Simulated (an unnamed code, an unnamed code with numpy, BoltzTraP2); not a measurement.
# CsKH2 (invented, alpha-NaFeO2 type): |S| of holes against n = N_ionised, fitted and tested on a withheld row

System: CsKH2 (invented, alpha-NaFeO2 type), 1 K, 1 Cs and 2 H in the cell, space group R-3m. Cell as run: a = 7.198, b = 7.198, c = 7.198 Å, angles 32.7, 32.7, 32.7°, 4 atoms. From the study “CsKH2 (invented, alpha-NaFeO2 type): polar coupling, polarons and model mobilities”.

Method: DFT LDA, scalar-relativistic, plane waves, PAW (unnamed code). Settings shared by all rows: cutoff 420 eV. The relaxation-time mobilities include in-scattering, computed again from the inputs after a first pass without it. The continuum model cannot tell whether a carrier traps itself on a few atoms, as holes do in many halides and oxides. Two models stand side by side: the polaron model dresses the carrier and counts polar modes alone, while the relaxation-time model keeps the bare mass and adds acoustic and impurity scattering, so their mobilities need not agree. Hellwarth's formula also reads low where kT is well under the phonon energy, by about 3kT/2ħω. These are closed-form models on parabolic, isotropic bands, good for trends.

Parabolic valleys; elastic rates added, polar scattering with in-scattering (Rode's ladder).

Results; the value marked ? is withheld:

```
n = N_ionised (cm⁻³)  |S| of holes (μV/K)
            1.000e15                 1012
            1.000e16                    ?
            1.000e17                  622
            1.000e18                  435
            1.000e19                  241
            1.000e20                   80
```

Fit the rows given and predict the |S| of holes at n = N_ionised = 1.000e16 cm⁻³.

**Law.** For a non-degenerate semiconductor the Seebeck coefficient moves by (k/e) ln 10 = 198 μV/K for each decade of carriers, a straight line in log10 n. Only rows with |S| over 200 μV/K (a picked bound, near the onset of degeneracy) and past any maximum of |S| are used. In symbols, S = c0 + c1 log10 n, with |S| of holes in μV/K.

**Fit.** Least squares on 4 rows: the means are 17.25 for log10 n and 577.5 for the value; the sums about the means are Sxx = 8.75 and Sxy = -1684.5. So c1 = Sxy/Sxx = -192.51 and c0 = 577.5 − c1 × 17.25 = 3898.37.

```
n = N_ionised (cm⁻³)  log10 n  computed     fit  computed − fit
            1.000e15       15      1012  1010.7             1.3
            1.000e17       17       622   625.7            -3.7
            1.000e18       18       435   433.2             1.8
            1.000e19       19       241   240.7             0.3
```

The slope is -193 μV/K a decade, 97 % of the non-degenerate 198.

**Prediction.** At n = N_ionised = 1.000e16 cm⁻³, log10 n = 16, so the law predicts 818.2 μV/K. The computed value is 815 μV/K, 3.2 below the prediction (0.4 % of it). The row lies between fitted rows, so this is an interpolation. The miss is 1.5 times the rms residual of the fit, 2.2.

Measured cost of this study's runs, whether or not they are used above (LDA, CsKH2, 4 atoms), all on 2 threads of Arm Neoverse V2, shared host:

| program | run | k-mesh | cutoff | dense mesh | runs | wall time |
| --- | --- | --- | --- | --- | --- | --- |
| unnamed code | SCF | 6×6×6 | 420 eV | – | 2 | 1.1 to 1.3 s each |
| unnamed code | cell relaxation | 9×9×9 | 420 eV | – | 3 | 8.5 to 21 s each |
| unnamed code | SCF, dense-mesh levels and bands, from a saved state | 9×9×9 | 420 eV | 18×18×18 | 1 | 16 s |
| unnamed code | SCF and states at listed k-points, from a saved state | 9×9×9 | 420 eV | – | 1 | 8.2 s |
| BoltzTraP2 | BoltzTraP2 interpolation and integration | – | – | 18×18×18 | 1 | 5.9 s |
| unnamed code | relaxation of atoms and states at listed k-points | 6×6×6 | 420 eV | – | 6 | 3.9 to 5.3 s each |
| unnamed code | DFPT phonons | 9×9×9 | 420 eV | – | 1 | 3.2 min |

[Launcher and loader lines and one remark on files are left out of these logs.]

[Logs are printed without paths, hosts, clocks, repeated set-up lines and the standing remarks that a program may print on its own settings, such as how far it seeks lower states.]

[Hosts, paths, dates, database ids (printed as entryN), source tags and the programs' standing remarks are cut or masked in the printed files.]
